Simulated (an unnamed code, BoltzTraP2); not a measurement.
# Carriers in KLiCl2 (invented, CuAu-ordered zincblende type), part 2 of 4

Aim: where do the bands of KLiCl2 (invented, CuAu-ordered zincblende type) have their extrema, how heavy are electrons and holes, and what Seebeck coefficient follows?

unnamed code; DFT PBEsol, scalar-relativistic, plane waves, PAW.

So far, gap on the ground-state mesh (eV): step 2 (a first look on a coarse mesh) 4.89; step 3 (relaxing cell and atoms) 4.70.

## 4. Relaxation

Gaps and masses hang on the geometry, which is therefore relaxed at this level first.

The input, input.yaml:

```yaml
crystal:
  lattice:
    - [4.3211558311, 0.0, 0.0]
    - [0.0, 4.3211558311, 0.0]
    - [0.0, 0.0, 6.2795254559]
  atoms:
    - { symbol: Li, position: [0.0, 0.0, 0.0] }
    - { symbol: K, position: [0.5, 0.5, 0.5] }
    - { symbol: Cl, position: [0.0, 0.5, 0.1786697708] }
    - { symbol: Cl, position: [0.5, 0.0, 0.8213302292] }
kpoints:
  mp_grid: { grid: [6, 6, 4] }
hamiltonian:
  xc: pbesol
scf:
  occupations: { method: gaussian, width: 0.02 }
output:
  forces: true
  stress: true
  eigenvalues: true
  write_density: true
  write_potential: true
  elf: true
  volumetric_format: npy
relax:
  adjacent_minimum: "off"
  f_tol: 0.005
  max_steps: 80
  cell: { stress_tol: 0.05 }
```

On the command line:

```console
$ dft run input.yaml --threads 2 --pin off --max-ram 5120MiB --backend cpu --events-out ev --progress --plain --runs-dir out
```

Numbers of over 12 decimals in the logs are rounded to 6 here.

Log:

```text
[...]
Crystal: 4 atoms, lattice volume = 117.254 Å³
Basis set: ecut = 420 eV, 2285 PW (Γ), exchange–correlation on 60×60×90 points (8 copies of the dense FFT grid, shifted against one another)
Bands: 17, of which v1, the nominal top of the filled ones, is band 13 counted from 1 (12 counted from 0)
Symmetry: 8 space group operations
[...]
k-points: 30 of 144 (time reversal used)
[...]
SCF iter   1: F=—  HF=-3847.779591 eV  |F-HF|=—  |Δ(HF+E_count)|=         —  Δρ=2.83e-3  dr2=1.30e-2  ethr=1.77e-3  ⟨swp⟩=8.7  Hψ=3242  notcnv=0
[...]
SCF iter   6: F=-3847.775165 eV  HF=-3847.775165 eV  |F-HF|=5.89e-8  |Δ(HF+E_count)|=   5.50e-7  Δρ=3.67e-6  dr2=2.19e-8  ethr=3.85e-10  ⟨swp⟩=10.1  Hψ=3768  notcnv=0
SCF 1 converged in 6 iterations: F = -3847.775165 eV  dr2 = 2.19e-8
[...]
relax step   1: F+E_penalty+E_count = -3847.77516481 eV  Δ(F+E_penalty+E_count) = +0.000e0 eV  max|allowed force component| = 5.595e-3 eV/Å  Δτ_max = 0.0000 Å  P = -0.053 GPa  Ω = 117.254 Å³  (6 SCF iters, dr2 threshold 1.00e-7 eV, accepted)
Crystal: 4 atoms, lattice volume = 117.059 Å³
[...]
SCF iter   4: F=-3847.775234 eV  HF=-3847.775234 eV  |F-HF|=1.48e-8  |Δ(HF+E_count)|=   7.83e-8  Δρ=2.30e-6  dr2=8.90e-9  ethr=3.64e-11  ⟨swp⟩=6.1  Hψ=3054  notcnv=0
SCF 2 converged in 4 iterations: F = -3847.775234 eV  dr2 = 8.90e-9
relax step   2: F+E_penalty+E_count = -3847.77523431 eV  Δ(F+E_penalty+E_count) = -6.950e-5 eV  max|allowed force component| = 1.150e-4 eV/Å  Δτ_max = 0.0018 Å  P = -0.021 GPa  Ω = 117.059 Å³  energy of the carried Pulay correction = +1.397e-6 eV  (4 SCF iters, dr2 threshold 9.46e-9 eV, accepted)
[...]
SCF iter   5: F=-3847.775232 eV  HF=-3847.775232 eV  |F-HF|=2.27e-12  |Δ(HF+E_count)|=  1.22e-10  Δρ=1.55e-7  dr2=1.70e-11  ethr=1.00e-12  ⟨swp⟩=6.5  Hψ=2443  notcnv=0
SCF 3 converged in 5 iterations: F = -3847.775232 eV  dr2 = 1.70e-11
relax step   3: F+E_penalty+E_count = -3847.77523231 eV  Δ(F+E_penalty+E_count) = +1.995e-6 eV  max|allowed force component| = 1.137e-4 eV/Å  Δτ_max = 0.0000 Å  P = -0.021 GPa  Ω = 117.059 Å³  stress off target by 3.34e-2 GPa  SCF on the basis re-selected at this cell (its energy is not comparable with the rows above)  (5 SCF iters)
[...]
SCF converged after 5 iterations
Free energy (F): -3847.775232 eV
[...]
Internal energy: -3847.775232 eV  (E = F + TS)
E sigma→0 (E₀):  -3847.775232 eV
Fermi energy:    2.123020 eV
[...]
--- Forces (eV/Å), atoms counted from 1 ---
  atom   1  Li     0.00000000    -0.00000000    -0.00000000
  atom   2  K     -0.00000000    -0.00000000    -0.00000000
  atom   3  Cl    -0.00000000    -0.00000000    -0.00011371
  atom   4  Cl     0.00000000    -0.00000000     0.00011371
  max |Σ_I F_I| component: 6.94e-17 eV/Å
--- Stress (GPa, compression-positive) ---
       -0.033429      -0.000000      -0.000000
       -0.000000      -0.033429       0.000000
        0.000000       0.000000       0.003174
  P = ⅓ Tr σ = -0.0212 GPa (-0.212 kbar)
--- Band table (eV; the first three rows and the last of 30) ---
  k-point 0: bands = [... 9 lower, -1.1023, -0.5096, -0.3236, -0.3236, 4.4751, 5.9208, 7.5840, 9.5386]
  k-point 1: bands = [... 9 lower, -1.1269, -0.6668, -0.2956, -0.2956, 4.8901, 6.1440, 7.5355, 9.1768]
  k-point 2: bands = [... 9 lower, -1.1499, -0.8731, -0.2692, -0.2692, 5.4904, 6.3276, 7.3406, 8.6069]
  k-point 29: bands = [... 9 lower, -1.1146, -0.8550, -0.8550, -0.5262, 6.8352, 6.8610, 6.8610, 9.8713]
--- Relaxed structure (2 steps of the walk, 2 accepted, 1 SCFs on fresh bases) ---
[...]
cell:  # Å, volume = 117.0587 Å³
    - [4.317517, 0, 0]
    - [0, 4.317517, 0.0]
    - [0, 0.0, 6.279653]
  atoms:
    - { symbol: Li, position: [0, 0, 0.0] }
    - { symbol: K, position: [0.5, 0.5, 0.5] }
    - { symbol: Cl, position: [0, 0.5, 0.178954] }
    - { symbol: Cl, position: [0.5, 0, 0.821046] }
```

Elapsed: 8.3 s, on 2 threads of Arm Neoverse V2, shared host; peak memory 0.36 GiB.

Little changed from the start: no atom moved by 0.005 Å and no cell edge by 0.1 %.

Numbers from this step:

- free energy: -3847.7752 eV
- pressure: -0.02123 GPa
- volume per atom: 29.26 Å³
- gap on the ground-state mesh: 4.704 eV
- direct gap on the ground-state mesh: 4.799 eV

ELF in the ac plane at fractional y = 0.000, with atoms of Li and Cl within 0.2 Å of it. It is the smooth field of the valence electrons, not physical close to the nuclei.

Ten even steps from '0' (0.01 × 1e-1) to '9' (9.79 × 1e-1), each cell a mean:
```
96037888886128
41168888888402
00478864788720
01578853688730
01578876788630
01468888887520
00257888876410
00135677664200
00012344332000
00000011100000
00000000000000
00000000000000
00000000000000
00000000000000
00000000000000
00000000000000
00000000000000
10000112100001
86002455431027
98115777763039
```
Columns run along a (4.3 Å), rows up along c (6.3 Å). Atoms in or near the plane, at fractional coordinates: Li at (0.00, 0.00), Cl at (0.50, 0.82).

Electrostatic potential energy in the ac plane at fractional y = 0.000, with atoms of Li and Cl within 0.2 Å of it. With pseudopotentials it is smooth inside the atoms' cores, unlike the true potential.

Ten even steps from '0' (-42 eV) to '9' (6 eV), each cell a mean:
```
24799876799863
56898521368986
88997100048998
99997100038999
99997300058999
99999744589999
99999988899999
99999999999999
99999999999999
99999999999999
99999999999999
99999999999999
99999999999999
99999999999999
99999999999999
99999999999999
99999999999999
77899999999987
35799999999864
13799999999852
```
Columns run along a (4.3 Å; values clipped at the 3rd and 97th percentile), rows up along c (6.3 Å). Atoms in or near the plane, at fractional coordinates: Li at (0.00, 0.00), Cl at (0.50, 0.82).

Valence density in the ac plane at fractional y = 0.000, with atoms of Li and Cl within 0.2 Å of it. It is the smooth field of the valence electrons, not physical close to the nuclei.

Ten steps, logarithmic in the rise over the least value, from '_' (0.0 e/Å³) to '@' (7.7 e/Å³), each cell a mean:
```
%%##::::--==++++++==::::==##
++--..::==++******++--::::==
__....--++****++****==::....
____..--++**++--****==::..__
____..--==********++==::..__
____..::--++****++==--..____
______..::--======--::..____
________..::::::::....______
____________......__________
____________________________
____________________________
____________________________
____________________________
____________________________
____________________________
____________________________
____________________________
::..______________________..
%%**..__............____--**
@@%%::....::----::::....++%%
```
Columns run along a (4.3 Å), rows up along c (6.3 Å). Atoms in or near the plane, at fractional coordinates: Li at (0.00, 0.00), Cl at (0.50, 0.82).

## 5. Tight relaxation

The runs that follow take small differences, which need a base closer to rest than an ordinary relaxation gives.

The input, input.yaml:

```yaml
crystal:
  lattice:
    - [4.3175165306, 0.0, 0.0]
    - [0.0, 4.3175165306, 0.0]
    - [0.0, 0.0, 6.2796532597]
  atoms:
    - { symbol: Li, position: [0.0, 0.0, 0.0] }
    - { symbol: K, position: [0.5, 0.5, 0.5] }
    - { symbol: Cl, position: [0.0, 0.5, 0.1789535641] }
    - { symbol: Cl, position: [0.5, 0.0, 0.8210464359] }
kpoints:
  mp_grid: { grid: [6, 6, 4] }
hamiltonian:
  xc: pbesol
scf:
  occupations: { method: fixed }
output:
  forces: true
  stress: true
  eigenvalues: true
relax:
  adjacent_minimum: "off"
  f_tol: 0.001
  max_steps: 60
  cell: { stress_tol: 0.01 }
```

Log:

```text
[...]
Crystal: 4 atoms, lattice volume = 117.059 Å³
Basis set: ecut = 420 eV, 2285 PW (Γ), exchange–correlation on 60×60×90 points (8 copies of the dense FFT grid, shifted against one another)
Bands: 17, of which v1, the nominal top of the filled ones, is band 13 counted from 1 (12 counted from 0)
Symmetry: 8 space group operations
[...]
k-points: 30 of 144 (time reversal used)
[...]
--- Relaxed structure (7 steps of the walk, 7 accepted, 1 SCFs on fresh bases) ---
[...]
cell:  # Å, volume = 116.8457 Å³
    - [4.295899, 0, 0]
    - [0, 4.295899, 0.0]
    - [0, 0.0, 6.331469]
  atoms:
    - { symbol: Li, position: [0, 0, 0] }
    - { symbol: K, position: [0.5, 0.5, 0.500000] }
    - { symbol: Cl, position: [0, 0.5, 0.179976] }
    - { symbol: Cl, position: [0.5, 0, 0.820024] }
[key lines of the parts left out:]
SCF converged after 5 iterations
Free energy (F): -3847.775366 eV
Fermi energy:    -0.234460 eV
P = ⅓ Tr σ = 0.0001 GPa (0.001 kbar)
```

Run time: 20 s. Hardware: 2 threads; peak memory 0.36 GiB; 39 s of CPU time.

The steps of the relaxation:

```csv
step,energy less that of the first step (eV),largest force component (eV/Å),pressure (GPa),volume (Å³)
1,0.0000,0.0001,-0.02,117.06
2,0.0000,0.0002,-0.01,116.98
3,-0.0001,0.0013,0.02,116.75
4,-0.0001,0.0000,0.02,116.72
5,-0.0001,0.0016,0.01,116.79
6,-0.0001,0.0012,0.00,116.84
7,-0.0001,0.0000,0.00,116.85
8*,-0.0001,0.0000,0.00,116.85
```

Relaxation steps marked * repeat the geometry before them on a plane-wave basis chosen anew for their cell, so energy and pressure can jump there.

The run keeps the 8 symmetry operations that it works with, so distortions that break them were not tested.

```csv
"conventional cell, symmetrised",before,after,change
a (Å),4.318,4.296,-0.5 %
b (Å),4.318,4.296,-0.5 %
c (Å),6.280,6.331,+0.8 %
volume (Å³/atom),29.26,29.21,-0.2 %
```

Final coordinates:

```cif
data_structure
_symmetry_space_group_name_H-M 'P 1'
_symmetry_Int_Tables_number 1
_cell_length_a 4.2959
_cell_length_b 4.2959
_cell_length_c 6.3315
_cell_angle_alpha 90.000
_cell_angle_beta 90.000
_cell_angle_gamma 90.000
_cell_volume 116.85
loop_
_atom_site_label
_atom_site_type_symbol
_atom_site_fract_x
_atom_site_fract_y
_atom_site_fract_z
_atom_site_occupancy
Li1 Li 0.00000 0.00000 0.00000 1
K2 K 0.50000 0.50000 0.50000 1
Cl3 Cl 0.00000 0.50000 0.17998 1
Cl4 Cl 0.50000 0.00000 0.82002 1
```

Numbers from this step:

- free energy: -3847.7754 eV
- pressure: 1.16e-4 GPa
- volume per atom: 29.21 Å³
- gap on the ground-state mesh: 4.719 eV
- direct gap on the ground-state mesh: 4.795 eV

The cell shrank by 0.2 % in volume. From the first step to the last the energy fell by 0.000 eV, across changes of basis, and the largest move was 0.006 Å (Cl4 and 1 other atom alike).

## 6. Band mesh and path

Transport needs the bands over the whole zone. They are solved at fixed density on 14×14×10 points, with empty bands.

The input, input.yaml:

```yaml
crystal:
  lattice:
    - [4.2958992969, 0.0, 0.0]
    - [0.0, 4.2958992969, 0.0]
    - [0.0, 0.0, 6.3314690838]
  atoms:
    - { symbol: Li, position: [0.0, 0.0, 0.0] }
    - { symbol: K, position: [0.5, 0.5, 0.5] }
    - { symbol: Cl, position: [0.0, 0.5, 0.1799763204] }
    - { symbol: Cl, position: [0.5, 0.0, 0.8200236796] }
kpoints:
  mp_grid: { grid: [6, 6, 4] }
  band_path:
    path:
      - [[0.0, 0.0, 0.0], [0.0, 0.5, 0.0], [0.5, 0.5, 0.0], [0.0, 0.0, 0.0], [0.0, 0.0, 0.5], [0.0, 0.5, 0.5], [0.5, 0.5, 0.5], [0.0, 0.0, 0.5]]
      - [[0.0, 0.5, 0.0], [0.0, 0.5, 0.5]]
      - [[0.5, 0.5, 0.0], [0.5, 0.5, 0.5]]
    npoints: 8
hamiltonian:
  xc: pbesol
scf:
  occupations: { method: gaussian, width: 0.01 }
  n_extra_bands: 10
output:
  eigenvalues: true
  boltztrap: { nscf_kmesh: [14, 14, 10] }
checkpoint:
  read: start.run
  write: ck
  compress: false
  write_wavefunctions: false
  write_every: 100000
```

Log:

```text
Warning: checkpoint.read: basis.xc_grid differs: saved 2, current 1 (points along each axis for each point of the dense box; where the key is left out runs that use forces, runs that use the stress, dielectric runs by a finite field, finite-displacement phonons, runs of phonons.displacement_patterns under a GGA or a meta-GGA, phonons by method: dfpt, dielectric runs by the response, runs on support functions, runs on [...]
[...]
Crystal: 4 atoms, lattice volume = 116.846 Å³
Basis set: ecut = 420 eV, 2269 PW (Γ)
Bands: 23, of which v1, the nominal top of the filled ones, is band 13 counted from 1 (12 counted from 0)
Symmetry: 8 space group operations
[...]
k-points: 30 of 144 (time reversal used)
[...]
SCF iter   3: F=-3847.775422 eV  HF=-3847.775422 eV  |F-HF|=2.80e-9  |Δ(HF+E_count)|=   3.09e-9  Δρ=3.99e-7  dr2=1.04e-10  ethr=1.26e-12  ⟨swp⟩=1.0  Hψ=1765  notcnv=0
SCF 1 converged in 3 iterations: F = -3847.775422 eV  dr2 = 1.04e-10
[...]
NSCF: frozen V_eff on 75 k-points
[...]
SCF converged after 3 iterations
Free energy (F): -3847.775422 eV
[...]
Internal energy: -3847.775422 eV  (E = F + TS)
E sigma→0 (E₀):  -3847.775422 eV
Fermi energy:    2.125302 eV
[...]
--- Band table (eV; the first three rows and the last of 30) ---
  k-point 0: bands = [... 9 lower, -1.0713, -0.4969, -0.3103, -0.3103, 4.4850, 5.9226, 7.5853, 9.5493, ... 6 higher]
  k-point 1: bands = [... 9 lower, -1.0959, -0.6536, -0.2820, -0.2820, 4.8917, 6.1405, 7.5183, 9.1694, ... 6 higher]
  k-point 2: bands = [... 9 lower, -1.1190, -0.8592, -0.2553, -0.2553, 5.4774, 6.3246, 7.3053, 8.5713, ... 6 higher]
  k-point 29: bands = [... 9 lower, -1.0990, -0.8489, -0.8489, -0.5331, 6.8390, 6.8514, 6.8514, 9.9062, ... 6 higher]
```

Elapsed: 22 s, on 2 threads; peak memory 0.51 GiB.

Numbers from this step:

| Quantity | Value |
| --- | --- |
| energy per atom | -961.9439 eV |

Electronic bands along the path, in eV, zero at the Fermi level of the run; v1 is the highest filled band, c1 the lowest empty one:

```csv
point,v4,v3,v2,v1,c1,c2,c3,c4
Γ,-3.20,-2.62,-2.44,-2.44,2.36,3.80,5.46,7.42
halfway,-3.12,-2.71,-2.55,-2.46,3.15,4.38,5.86,6.67
X,-3.02,-2.71,-2.67,-2.49,4.60,4.63,5.55,6.36
halfway,-3.25,-2.91,-2.74,-2.38,4.37,4.52,5.55,6.70
M,-3.13,-2.98,-2.98,-2.36,4.49,4.49,4.55,7.85
halfway,-3.37,-2.87,-2.63,-2.38,3.61,4.76,6.03,6.37
Γ,-3.20,-2.62,-2.44,-2.44,2.36,3.80,5.46,7.42
halfway,-3.22,-2.78,-2.41,-2.41,2.77,4.01,5.39,7.04
Z,-3.24,-2.98,-2.38,-2.38,3.35,4.20,5.18,6.45
halfway,-3.14,-2.73,-2.45,-2.43,3.67,4.78,5.75,6.25
R,-3.02,-2.68,-2.50,-2.43,4.36,5.25,6.00,6.12
halfway,-3.28,-2.79,-2.75,-2.48,4.61,5.09,5.27,6.40
A,-3.22,-2.97,-2.97,-2.66,4.71,4.73,4.73,7.78
halfway,-3.34,-2.76,-2.60,-2.43,4.06,4.94,5.88,6.50
Z,-3.24,-2.98,-2.38,-2.38,3.35,4.20,5.18,6.45
jump to X,-3.02,-2.71,-2.67,-2.49,4.60,4.63,5.55,6.36
halfway,-3.02,-2.69,-2.54,-2.50,4.47,4.88,5.76,6.23
R,-3.02,-2.68,-2.50,-2.43,4.36,5.25,6.00,6.12
jump to M,-3.13,-2.98,-2.98,-2.36,4.49,4.49,4.55,7.85
halfway,-3.19,-2.98,-2.98,-2.49,4.60,4.60,4.63,7.80
A,-3.22,-2.97,-2.97,-2.66,4.71,4.73,4.73,7.78
```

The path shows an indirect gap of 4.72 eV (valence top between M and Γ, conduction bottom at Γ). The least direct gap is 4.80 eV.

## 7. Search between mesh points

An extremum need not lie on a mesh point. Small steps around each candidate give slope and curvature, and a Newton step moves towards the true extremum.

input.yaml, the sections that differ from step 6:

```yaml
kpoints:
  mp_grid: { grid: [6, 6, 4] }
output:
  eigenvalues: true
  eigenstates:
    kpoints:
      - [0.428571429, 0.428571429, 0.0]
      - [0.462496409, 0.428571429, 0.0]
      - [0.428571429, 0.462496409, 0.0]
      - [0.428571429, 0.428571429, 0.05]
      - [0.452560012, 0.452560012, 0.0]
      - [0.452560012, 0.404582845, 0.0]
      - [0.452560012, 0.428571429, 0.035355339]
      - [0.452560012, 0.428571429, -0.035355339]
      - [0.428571429, 0.452560012, 0.035355339]
      - [0.428571429, 0.452560012, -0.035355339]
      - [0.394646448, 0.428571429, 0.0]
      - [0.428571429, 0.394646448, 0.0]
      - [0.428571429, 0.428571429, -0.05]
      - [0.404582845, 0.404582845, 0.0]
      - [0.404582845, 0.452560012, 0.0]
      - [0.404582845, 0.428571429, -0.035355339]
      - [0.404582845, 0.428571429, 0.035355339]
      - [0.428571429, 0.404582845, -0.035355339]
      - [0.428571429, 0.404582845, 0.035355339]
# crystal, hamiltonian, scf, checkpoint: as in step 6
```

Log:

```text
[...]
Crystal: 4 atoms, lattice volume = 116.846 Å³
Basis set: ecut = 420 eV, 2269 PW (Γ)
Bands: 23, of which v1, the nominal top of the filled ones, is band 13 counted from 1 (12 counted from 0)
Symmetry: 8 space group operations
[...]
k-points: 30 of 144 (time reversal used)
[...]
SCF iter   3: F=-3847.775422 eV  HF=-3847.775422 eV  |F-HF|=2.80e-9  |Δ(HF+E_count)|=   3.09e-9  Δρ=3.99e-7  dr2=1.04e-10  ethr=1.26e-12  ⟨swp⟩=1.0  Hψ=1765  notcnv=0
SCF 1 converged in 3 iterations: F = -3847.775422 eV  dr2 = 1.04e-10
[...]
SCF converged after 3 iterations
Free energy (F): -3847.775422 eV
[...]
Internal energy: -3847.775422 eV  (E = F + TS)
E sigma→0 (E₀):  -3847.775422 eV
Fermi energy:    2.125302 eV
[...]
--- Band table (eV; the first three rows and the last of 30) ---
  k-point 0: bands = [... 9 lower, -1.0713, -0.4969, -0.3103, -0.3103, 4.4850, 5.9226, 7.5853, 9.5493, ... 6 higher]
  k-point 1: bands = [... 9 lower, -1.0959, -0.6536, -0.2820, -0.2820, 4.8917, 6.1405, 7.5183, 9.1694, ... 6 higher]
  k-point 2: bands = [... 9 lower, -1.1190, -0.8592, -0.2553, -0.2553, 5.4774, 6.3246, 7.3053, 8.5713, ... 6 higher]
  k-point 29: bands = [... 9 lower, -1.0990, -0.8489, -0.8489, -0.5331, 6.8390, 6.8514, 6.8514, 9.9062, ... 6 higher]
```

The job ended after 4.3 s (2 threads; peak memory 0.34 GiB; 8.3 s of CPU time).

## 8. Locating the extrema

input.yaml, the sections that differ from step 7:

```yaml
output:
  eigenvalues: true
  eigenstates:
    kpoints:
      - [0.417827832, 0.417827832, 0.0]
      - [0.429136159, 0.417827832, 0.0]
      - [0.417827832, 0.429136159, 0.0]
      - [0.417827832, 0.417827832, 0.016666667]
      - [0.425824027, 0.425824027, 0.0]
      - [0.425824027, 0.409831638, 0.0]
      - [0.425824027, 0.417827832, 0.011785113]
      - [0.425824027, 0.417827832, -0.011785113]
      - [0.417827832, 0.425824027, 0.011785113]
      - [0.417827832, 0.425824027, -0.011785113]
      - [0.406519506, 0.417827832, 0.0]
      - [0.417827832, 0.406519506, 0.0]
      - [0.417827832, 0.417827832, -0.016666667]
      - [0.409831638, 0.409831638, 0.0]
      - [0.409831638, 0.425824027, 0.0]
      - [0.409831638, 0.417827832, -0.011785113]
      - [0.409831638, 0.417827832, 0.011785113]
      - [0.417827832, 0.409831638, -0.011785113]
      - [0.417827832, 0.409831638, 0.011785113]
# crystal, kpoints, hamiltonian, scf, checkpoint: as in step 7
```

Log:

```text
[...]
Crystal: 4 atoms, lattice volume = 116.846 Å³
Basis set: ecut = 420 eV, 2269 PW (Γ)
Bands: 23, of which v1, the nominal top of the filled ones, is band 13 counted from 1 (12 counted from 0)
Symmetry: 8 space group operations
[...]
k-points: 30 of 144 (time reversal used)
[...]
--- Band table (eV; the first three rows and the last of 30) ---
  k-point 0: bands = [... 9 lower, -1.0713, -0.4969, -0.3103, -0.3103, 4.4850, 5.9226, 7.5853, 9.5493, ... 6 higher]
  k-point 1: bands = [... 9 lower, -1.0959, -0.6536, -0.2820, -0.2820, 4.8917, 6.1405, 7.5183, 9.1694, ... 6 higher]
  k-point 2: bands = [... 9 lower, -1.1190, -0.8592, -0.2553, -0.2553, 5.4774, 6.3246, 7.3053, 8.5713, ... 6 higher]
  k-point 29: bands = [... 9 lower, -1.0990, -0.8489, -0.8489, -0.5331, 6.8390, 6.8514, 6.8514, 9.9062, ... 6 higher]
[key lines of the parts left out:]
SCF converged after 3 iterations
Free energy (F): -3847.775422 eV
Fermi energy:    2.125302 eV
```

The job ended after 4.2 s (2 threads; peak memory 0.34 GiB).

(Continued in part 3 of 4.)

[Launcher and loader lines and one remark on files are left out of these logs.]

[Logs are printed without paths, hosts, clocks, repeated set-up lines and the standing remarks that a program may print on its own settings, such as how far it seeks lower states.]

[Hosts, paths, dates, database ids (printed as entryN), source tags and the programs' standing remarks are cut or masked in the printed files.]
